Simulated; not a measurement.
# S on W(110): change of the work function, part 2 of 4

How does S on the hollow site change the work function of W(110) as the layer fills?

Plane-wave DFT, PBE, built-in PAW.

So far, work function, upper face (eV): step 2 (the clean slab) 4.84.

### Step 3. The covered slab, k-mesh 4×4×1, coverage 0.111 ML

System of this step: W36S (S/W(110)). The cell holds 37 atoms: 36 W and 1 S. Cell: a = 8.210 Å, b = 8.210 Å, c = 26.991 Å, α = 90.0°, β = 90.0°, γ = 70.5°. Vacuum lies along c.

The clean slab as it ended is repeated in the plane and the adsorbate is set on one face; the cell's size fixes the coverage, and the k-mesh shrinks with it to keep the sampling density about even. Adsorbate and upper layers relax, since the dipole depends on the height.

Contents of input.yaml:

```yaml
crystal:
  lattice:
    - [6.7033722855, -4.74, 0.0]
    - [6.7033722855, 4.74, 0.0]
    - [0.0, 0.0, 26.9912048684]
  atoms:
    - { symbol: W, position: [0.0, 0.0, 0.3334419506] }
    - { symbol: W, position: [0.1666666667, 0.1666666667, 0.4162265999] }
    - { symbol: W, position: [0.0, 0.0, 0.5004145891] }
    - { symbol: W, position: [0.1666666667, 0.1666666667, 0.5816324857] }
    - { symbol: W, position: [0.0, 0.3333333333, 0.3334419506] }
    - { symbol: W, position: [0.1666666667, 0.5, 0.4162265999] }
    - { symbol: W, position: [0.0, 0.3333333333, 0.5004145891] }
    - { symbol: W, position: [0.1666666667, 0.5, 0.5816324857] }
    - { symbol: W, position: [0.0, 0.6666666667, 0.3334419506] }
    - { symbol: W, position: [0.1666666667, 0.8333333333, 0.4162265999] }
    - { symbol: W, position: [0.0, 0.6666666667, 0.5004145891] }
    - { symbol: W, position: [0.1666666667, 0.8333333333, 0.5816324857] }
    - { symbol: W, position: [0.3333333333, 0.0, 0.3334419506] }
    - { symbol: W, position: [0.5, 0.1666666667, 0.4162265999] }
    - { symbol: W, position: [0.3333333333, 0.0, 0.5004145891] }
    - { symbol: W, position: [0.5, 0.1666666667, 0.5816324857] }
    - { symbol: W, position: [0.3333333333, 0.3333333333, 0.3334419506] }
    - { symbol: W, position: [0.5, 0.5, 0.4162265999] }
    - { symbol: W, position: [0.3333333333, 0.3333333333, 0.5004145891] }
    - { symbol: W, position: [0.5, 0.5, 0.5816324857] }
    - { symbol: W, position: [0.3333333333, 0.6666666667, 0.3334419506] }
    - { symbol: W, position: [0.5, 0.8333333333, 0.4162265999] }
    - { symbol: W, position: [0.3333333333, 0.6666666667, 0.5004145891] }
    - { symbol: W, position: [0.5, 0.8333333333, 0.5816324857] }
    - { symbol: W, position: [0.6666666667, 0.0, 0.3334419506] }
    - { symbol: W, position: [0.8333333333, 0.1666666667, 0.4162265999] }
    - { symbol: W, position: [0.6666666667, 0.0, 0.5004145891] }
    - { symbol: W, position: [0.8333333333, 0.1666666667, 0.5816324857] }
    - { symbol: W, position: [0.6666666667, 0.3333333333, 0.3334419506] }
    - { symbol: W, position: [0.8333333333, 0.5, 0.4162265999] }
    - { symbol: W, position: [0.6666666667, 0.3333333333, 0.5004145891] }
    - { symbol: W, position: [0.8333333333, 0.5, 0.5816324857] }
    - { symbol: W, position: [0.6666666667, 0.6666666667, 0.3334419506] }
    - { symbol: W, position: [0.8333333333, 0.8333333333, 0.4162265999] }
    - { symbol: W, position: [0.6666666667, 0.6666666667, 0.5004145891] }
    - { symbol: W, position: [0.8333333333, 0.8333333333, 0.5816324857] }
    - { symbol: S, position: [0.28, 0.28, 0.6665580494] }
kpoints:
  mp_grid: { grid: [4, 4, 1] }
hamiltonian:
  xc: pbe
scf:
  occupations: { method: fermi_dirac, width: 0.1 }
  convergence: { dr2_threshold: 1.0e-08 }
efield:
  axis: 3
  dipole_correction: true
  ramp_position: 0.97
  ramp_width: 0.06
relax:
  f_tol: 0.02
  max_steps: 60
  constraints:
    - { sites: [0, 1, 4, 5, 8, 9, 12, 13, 16, 17, 20, 21, 24, 25, 28, 29, 32, 33] }
output:
  write_potential: true
  write_density: true
  volumetric_format: npy
```

Started as:

```sh
$ dft run input.yaml --threads 4 --pin off --max-ram 16384MiB --backend cpu --events-out ev --progress --plain --runs-dir out
```

Numbers of over 12 decimals in the logs are rounded to 6 here.

The log of the run:

```text
[...]
Crystal: 37 atoms, lattice volume = 1715.236 Å³
Basis set: ecut = 420 eV, 33547 PW (Γ), exchange–correlation on 120×120×384 points (8 copies of the dense FFT grid, shifted against one another)
Bands: 306, of which v1, the nominal top of the filled ones, is band 255 counted from 1 (254 counted from 0)
Symmetry: 2 space group operations
[...]
k-points: 7 of 16 (time reversal used)
[...]
SCF iter   1: F=—  HF=-374732.804160 eV  |F-HF|=—  |Δ(HF+E_count)|=         —  Δρ=9.39e-3  dr2=1.80e1  ethr=1.77e-3  p=-0.081 e·Å  D=-8.57e-3 V/Å  ΔV_dip=0.23 eV  dr2_dipole=2.19e-2  V_vac-E_F(+/−)=5.27/5.04 eV  ⟨swp⟩=11.0  Hψ=11342  notcnv=0
[...]
SCF iter  11: F=-374731.979050 eV  HF=-374731.979050 eV  |F-HF|=8.44e-9  |Δ(HF+E_count)|=   1.05e-8  Δρ=1.81e-7  dr2=1.40e-9  ethr=1.96e-12  p=-0.113 e·Å  D=-1.19e-2 V/Å  ΔV_dip=0.32 eV  dr2_dipole=2.41e-12  V_vac-E_F(+/−)=5.22/4.90 eV  ⟨swp⟩=10.9  Hψ=14021  notcnv=0
SCF 1 converged in 11 iterations: F = -374731.979050 eV  dr2 = 1.40e-9
[...]
relax step   1: F+E_penalty+E_count = -374731.97904975 eV  Δ(F+E_penalty+E_count) = +0.000e0 eV  max|allowed force component| = 3.665e0 eV/Å  Δτ_max = 0.0000 Å  (11 SCF iters, accepted)
[...]
SCF iter  10: F=-374732.859647 eV  HF=-374732.859647 eV  |F-HF|=7.33e-9  |Δ(HF+E_count)|=   1.36e-8  Δρ=1.68e-7  dr2=9.83e-10  ethr=1.96e-12  p=-0.054 e·Å  D=-5.65e-3 V/Å  ΔV_dip=0.15 eV  dr2_dipole=5.43e-12  V_vac-E_F(+/−)=5.05/4.90 eV  ⟨swp⟩=11.0  Hψ=14522  notcnv=0
SCF 2 converged in 10 iterations: F = -374732.859647 eV  dr2 = 9.83e-10
relax step   2: F+E_penalty+E_count = -374732.85964738 eV  Δ(F+E_penalty+E_count) = -8.806e-1 eV  max|allowed force component| = 2.541e0 eV/Å  Δτ_max = 0.1949 Å  (10 SCF iters, accepted)
SCF iter   1: F=—  HF=-374733.232312 eV  |F-HF|=—  |Δ(HF+E_count)|=         —  Δρ=2.04e-3  dr2=1.26e-1  ethr=4.23e-4  p=-0.054 e·Å  D=-5.65e-3 V/Å  ΔV_dip=0.15 eV  dr2_dipole=6.26e-4  V_vac-E_F(+/−)=5.05/4.90 eV  ⟨swp⟩=6.0  Hψ=5028  notcnv=0
[...]
SCF iter   9: F=-374733.206305 eV  HF=-374733.206305 eV  |F-HF|=1.59e-8  |Δ(HF+E_count)|=   1.25e-8  Δρ=3.12e-7  dr2=3.77e-9  ethr=1.96e-12  p=-0.011 e·Å  D=-1.15e-3 V/Å  ΔV_dip=0.03 eV  dr2_dipole=8.39e-11  V_vac-E_F(+/−)=4.93/4.90 eV  ⟨swp⟩=11.4  Hψ=15929  notcnv=0
SCF 3 converged in 9 iterations: F = -374733.206305 eV  dr2 = 3.77e-9
relax step   3: F+E_penalty+E_count = -374733.20630473 eV  Δ(F+E_penalty+E_count) = -3.467e-1 eV  max|allowed force component| = 4.938e-1 eV/Å  Δτ_max = 0.1949 Å  (9 SCF iters, accepted)
[...]
relax step   4: F+E_penalty+E_count = -374733.30416230 eV  Δ(F+E_penalty+E_count) = -9.786e-2 eV  max|allowed force component| = 2.711e-1 eV/Å  Δτ_max = 0.1992 Å  (9 SCF iters, accepted)
[...]
relax step   5: F+E_penalty+E_count = -374733.33457029 eV  Δ(F+E_penalty+E_count) = -3.041e-2 eV  max|allowed force component| = 1.306e-1 eV/Å  Δτ_max = 0.1478 Å  (9 SCF iters, accepted)
[...]
relax step   6: F+E_penalty+E_count = -374733.35090159 eV  Δ(F+E_penalty+E_count) = -1.633e-2 eV  max|allowed force component| = 8.149e-2 eV/Å  Δτ_max = 0.2000 Å  (9 SCF iters, accepted)
[...]
relax step   7: F+E_penalty+E_count = -374733.35532564 eV  Δ(F+E_penalty+E_count) = -4.424e-3 eV  max|allowed force component| = 5.288e-2 eV/Å  Δτ_max = 0.1206 Å  (8 SCF iters, accepted)
SCF iter   1: F=—  HF=-374733.353899 eV  |F-HF|=—  |Δ(HF+E_count)|=         —  Δρ=3.13e-4  dr2=2.90e-3  ethr=5.92e-6  p=0.028 e·Å  D=2.92e-3 V/Å  ΔV_dip=-0.08 eV  dr2_dipole=4.22e-5  V_vac-E_F(+/−)=4.82/4.90 eV  ⟨swp⟩=3.6  Hψ=4470  notcnv=0
[...]
SCF iter   7: F=-374733.355869 eV  HF=-374733.355869 eV  |F-HF|=1.51e-8  |Δ(HF+E_count)|=   8.74e-8  Δρ=3.93e-7  dr2=4.62e-9  ethr=1.96e-12  p=0.028 e·Å  D=2.99e-3 V/Å  ΔV_dip=-0.08 eV  dr2_dipole=3.33e-12  V_vac-E_F(+/−)=4.82/4.90 eV  ⟨swp⟩=11.6  Hψ=16691  notcnv=0
SCF 8 converged in 7 iterations: F = -374733.355869 eV  dr2 = 4.62e-9
relax step   8: F+E_penalty+E_count = -374733.35586918 eV  Δ(F+E_penalty+E_count) = -5.435e-4 eV  max|allowed force component| = 1.077e-2 eV/Å  Δτ_max = 0.0304 Å  (7 SCF iters, accepted)
NSCF: frozen V_eff on 7 k-points
[...]
SCF converged after 7 iterations
Free energy (F): -374733.355869 eV
[...]
Internal energy: -374732.522757 eV  (E = F + TS)
E sigma→0 (E₀):  -374732.939313 eV
Entropy (-TS):   -0.833112 eV (-22.517 meV/atom)
Fermi energy:    4.482486 eV
Dipole field:    D = 0.002985 V/Å  (p = 0.028292 e·Å, saw-weighted, corrected)
Work function:   Φ+ = 4.8224 eV   Φ− = 4.9030 eV
[...]
--- Forces (eV/Å), atoms counted from 1 ---
  atom   1  W     -0.02361418     0.00000000     0.40273905
  atom   2  W      0.02689817     0.00000000    -0.25237299
  atom   3  W     -0.00085567     0.00000000    -0.00018684
  atom   4  W      0.00057357     0.00000000     0.00207035
  atom   5  W      0.01314500    -0.02556611     0.34754759
  atom   6  W      0.00113437    -0.03901850    -0.34567874
  atom   7  W     -0.00063303    -0.00017965     0.00108022
  atom   8  W     -0.00038635    -0.00214016     0.00085116
  atom   9  W      0.00007844    -0.02575530     0.34924848
  atom  10  W      0.12156773    -0.00543558    -0.41414836
  atom  11  W      0.00174712     0.00112220     0.00049478
  atom  12  W     -0.00291997     0.00167345    -0.00078117
  atom  13  W      0.01314500     0.02556611     0.34754759
  atom  14  W      0.00113437     0.03901850    -0.34567874
  atom  15  W     -0.00063303     0.00017965     0.00108022
  atom  16  W     -0.00038635     0.00214016     0.00085116
  atom  17  W     -0.00028966     0.00000000     0.37222885
  atom  18  W     -0.02547665     0.00000000    -0.24996371
  atom  19  W      0.00110951     0.00000000    -0.00161187
  atom  20  W     -0.00306398     0.00000000     0.00557007
  atom  21  W     -0.01329430    -0.02512726     0.34757235
  atom  22  W     -0.12093162     0.00456922    -0.41442924
  atom  23  W     -0.00008353    -0.00178114    -0.00032100
  atom  24  W      0.00103886    -0.00195648    -0.00069329
  atom  25  W      0.00007844     0.02575530     0.34924848
  atom  26  W      0.12156773     0.00543558    -0.41414836
  atom  27  W      0.00174712    -0.00112220     0.00049478
  atom  28  W     -0.00291997    -0.00167345    -0.00078117
  atom  29  W     -0.01329430     0.02512726     0.34757235
  atom  30  W     -0.12093162    -0.00456922    -0.41442924
  atom  31  W     -0.00008353     0.00178114    -0.00032100
  atom  32  W      0.00103886     0.00195648    -0.00069329
  atom  33  W      0.02382305     0.00000000     0.40313726
  atom  34  W     -0.00044417     0.00000000    -0.41516861
  atom  35  W     -0.00122286     0.00000000    -0.00217844
  atom  36  W     -0.00034912     0.00000000     0.00502649
  atom  37  S      0.00199413     0.00000000    -0.01077279
  max |Σ_I F_I| component: 7.57e-6 eV/Å
--- Band table (eV; the first three rows and the last of 7) ---
  k-point 0: bands = [... 251 lower, 4.1227, 4.2724, 4.2776, 4.3217, 4.9352, 4.9790, 5.0125, 5.1391, ... 47 higher]
  k-point 1: bands = [... 251 lower, 4.3489, 4.4304, 4.5102, 4.5266, 4.6097, 4.6166, 4.7172, 4.8313, ... 47 higher]
  k-point 2: bands = [... 251 lower, 4.4171, 4.4703, 4.5239, 4.5921, 4.5949, 4.6606, 4.7194, 4.8248, ... 47 higher]
  k-point 6: bands = [... 251 lower, 3.7737, 4.0094, 4.0249, 4.2746, 4.2760, 4.2815, 4.4106, 4.5274, ... 47 higher]
--- Relaxed structure (8 steps of the walk, 8 accepted, 0 SCFs on fresh bases) ---
  F+E_penalty+E_count = -374733.35586918 eV   max|allowed force component| = 1.077e-2 eV/Å
  atoms:
    - { symbol: W, position: [0.0, 0.0, 0.3334419506] }
    - { symbol: W, position: [0.1666666667, 0.1666666667, 0.416227] }
    - { symbol: W, position: [0.00159137, 0.00159137, 0.500501] }
    - { symbol: W, position: [0.168589, 0.168589, 0.583971] }
    - { symbol: W, position: [0.0, 0.3333333333, 0.3334419506] }
    - { symbol: W, position: [0.166667, 0.5, 0.416227] }
    - { symbol: W, position: [0.000551951, 0.334459, 0.500825] }
    - { symbol: W, position: [0.157302, 0.509527, 0.581824] }
    - { symbol: W, position: [0.0, 0.6666666667, 0.3334419506] }
    - { symbol: W, position: [0.166667, 0.8333333333, 0.416227] }
    - { symbol: W, position: [-0.00197764, 0.668671, 0.499134] }
    - { symbol: W, position: [0.167442, 0.837206, 0.581285] }
    - { symbol: W, position: [0.3333333333, 0.0, 0.3334419506] }
    - { symbol: W, position: [0.5, 0.166667, 0.416227] }
    - { symbol: W, position: [0.334459, 0.000551951, 0.500825] }
    - { symbol: W, position: [0.509527, 0.157302, 0.581824] }
    - { symbol: W, position: [0.3333333333, 0.3333333333, 0.3334419506] }
    - { symbol: W, position: [0.5, 0.5, 0.416227] }
    - { symbol: W, position: [0.333338, 0.333338, 0.500577] }
    - { symbol: W, position: [0.498225, 0.498225, 0.583923] }
    - { symbol: W, position: [0.333333, 0.6666666667, 0.3334419506] }
    - { symbol: W, position: [0.500000, 0.833333, 0.416227] }
    - { symbol: W, position: [0.332235, 0.666171, 0.500830] }
    - { symbol: W, position: [0.499302, 0.829587, 0.581275] }
    - { symbol: W, position: [0.6666666667, 0.0, 0.3334419506] }
    - { symbol: W, position: [0.8333333333, 0.166667, 0.416227] }
    - { symbol: W, position: [0.668671, -0.00197764, 0.499134] }
    - { symbol: W, position: [0.837206, 0.167442, 0.581285] }
    - { symbol: W, position: [0.6666666667, 0.333333, 0.3334419506] }
    - { symbol: W, position: [0.833333, 0.500000, 0.416227] }
    - { symbol: W, position: [0.666171, 0.332235, 0.500830] }
    - { symbol: W, position: [0.829587, 0.499302, 0.581275] }
    - { symbol: W, position: [0.6666666667, 0.6666666667, 0.3334419506] }
    - { symbol: W, position: [0.8333333333, 0.8333333333, 0.416227] }
    - { symbol: W, position: [0.665115, 0.665115, 0.500509] }
    - { symbol: W, position: [0.833392, 0.833392, 0.580175] }
    - { symbol: S, position: [0.332416, 0.332416, 0.645927] }
```

The job ended after 24 min (4 threads of Arm Neoverse V1, shared host; peak memory 9.5 GiB).

The steps of the relaxation:

| step | energy less that of the first step (eV) | largest force component (eV/Å) |
| --- | --- | --- |
| 1 | 0.0000 | 3.6649 |
| 2 | -0.8806 | 2.5408 |
| 3 | -1.2273 | 0.4938 |
| 4 | -1.3251 | 0.2711 |
| 5 | -1.3555 | 0.1306 |
| 6 | -1.3719 | 0.0815 |
| 7 | -1.3763 | 0.0529 |
| 8 | -1.3768 | 0.0108 |

Forces are held to the 2 operations that the run works with; a distortion that breaks them can't arise in this run.

The atoms that moved most (Å):

| atom | dx | dy | dz | length |
| --- | --- | --- | --- | --- |
| S37 | 0.703 | 0.000 | -0.557 | 0.897 |
| W8 | 0.001 | 0.090 | 0.005 | 0.090 |
| W16 | 0.001 | -0.090 | 0.005 | 0.090 |
| W4 | 0.026 | 0.000 | 0.063 | 0.068 |
| W20 | -0.024 | 0.000 | 0.062 | 0.066 |
| W11 | 0.000 | 0.019 | -0.035 | 0.039 |
| W27 | 0.000 | -0.019 | -0.035 | 0.039 |
| W36 | 0.001 | 0.000 | -0.039 | 0.039 |

The relaxed structure:

```cif
data_structure
_symmetry_space_group_name_H-M 'P 1'
_symmetry_Int_Tables_number 1
_cell_length_a 8.2099
_cell_length_b 8.2099
_cell_length_c 26.9912
_cell_angle_alpha 90.000
_cell_angle_beta 90.000
_cell_angle_gamma 70.529
_cell_volume 1715.24
loop_
_atom_site_label
_atom_site_type_symbol
_atom_site_fract_x
_atom_site_fract_y
_atom_site_fract_z
_atom_site_occupancy
W1 W 0.00000 0.00000 0.33344 1
W2 W 0.16667 0.16667 0.41623 1
W3 W 0.00159 0.00159 0.50050 1
W4 W 0.16859 0.16859 0.58397 1
W5 W 0.00000 0.33333 0.33344 1
W6 W 0.16667 0.50000 0.41623 1
W7 W 0.00055 0.33446 0.50082 1
W8 W 0.15730 0.50953 0.58182 1
W9 W 0.00000 0.66667 0.33344 1
W10 W 0.16667 0.83333 0.41623 1
W11 W 0.99802 0.66867 0.49913 1
W12 W 0.16744 0.83721 0.58128 1
W13 W 0.33333 0.00000 0.33344 1
W14 W 0.50000 0.16667 0.41623 1
W15 W 0.33446 0.00055 0.50082 1
W16 W 0.50953 0.15730 0.58182 1
W17 W 0.33333 0.33333 0.33344 1
W18 W 0.50000 0.50000 0.41623 1
W19 W 0.33334 0.33334 0.50058 1
W20 W 0.49822 0.49822 0.58392 1
W21 W 0.33333 0.66667 0.33344 1
W22 W 0.50000 0.83333 0.41623 1
W23 W 0.33224 0.66617 0.50083 1
W24 W 0.49930 0.82959 0.58127 1
W25 W 0.66667 0.00000 0.33344 1
W26 W 0.83333 0.16667 0.41623 1
W27 W 0.66867 0.99802 0.49913 1
W28 W 0.83721 0.16744 0.58128 1
W29 W 0.66667 0.33333 0.33344 1
W30 W 0.83333 0.50000 0.41623 1
W31 W 0.66617 0.33224 0.50083 1
W32 W 0.82959 0.49930 0.58127 1
W33 W 0.66667 0.66667 0.33344 1
W34 W 0.83333 0.83333 0.41623 1
W35 W 0.66512 0.66512 0.50051 1
W36 W 0.83339 0.83339 0.58018 1
S37 S 0.33242 0.33242 0.64593 1
```

This step gave:

```yaml
energy_at_zero_smearing: -374732.9393 eV
work_function_upper_face: 4.822 eV
work_function_lower_face: 4.903 eV
dipole_along_the_normal: 0.02829 e·Å
step_between_the_vacuum_levels: -0.08056 eV
```

Running mean over 2.234 Å of the planar mean; the ramp of the sawtooth is left out. Electron's electrostatic potential energy less the Fermi level against z:

| z (Å) | electron's electrostatic potential energy less the Fermi level (eV) |
| --- | --- |
| 4 | 4.90 |
| 5 | 4.89 |
| 6 | 4.76 |
| 7 | 3.28 |
| 8 | -5.76 |
| 9 | -12.2 |
| 10 | -12.6 |
| 11 | -12.7 |
| 12 | -12.5 |
| 13 | -12.6 |
| 14 | -12.9 |
| 15 | -12.8 |
| 16 | -11.8 |
| 17 | -3.28 |
| 18 | 3.15 |
| 19 | 4.53 |
| 20 | 4.81 |
| 21 | 4.82 |
| 22 | 4.82 |
| 23 | 4.82 |

The relaxation took 8 steps and lowered the energy by 1.4 eV; the largest force on the free atoms ends at 0.011 eV/Å.

The covered face has 4.82 eV, -0.02 eV against the clean one; the bare back face has moved by +0.00 eV, a measure of how thin the slab is.

(Part 2 of 4 ends here.)

[Logs are printed without paths, hosts, clocks, repeated set-up lines and the standing remarks that a program may print on its own settings, such as how far it seeks lower states.]

[Hosts, paths, dates, database ids (printed as entryN), source tags and the programs' standing remarks are cut or masked in the printed files.]

[Maps of the electrostatic potential energy from the program leave out the sawtooth potential of an applied field or a dipole correction, so their vacuum need not be flat; planar profiles and work functions include it.]
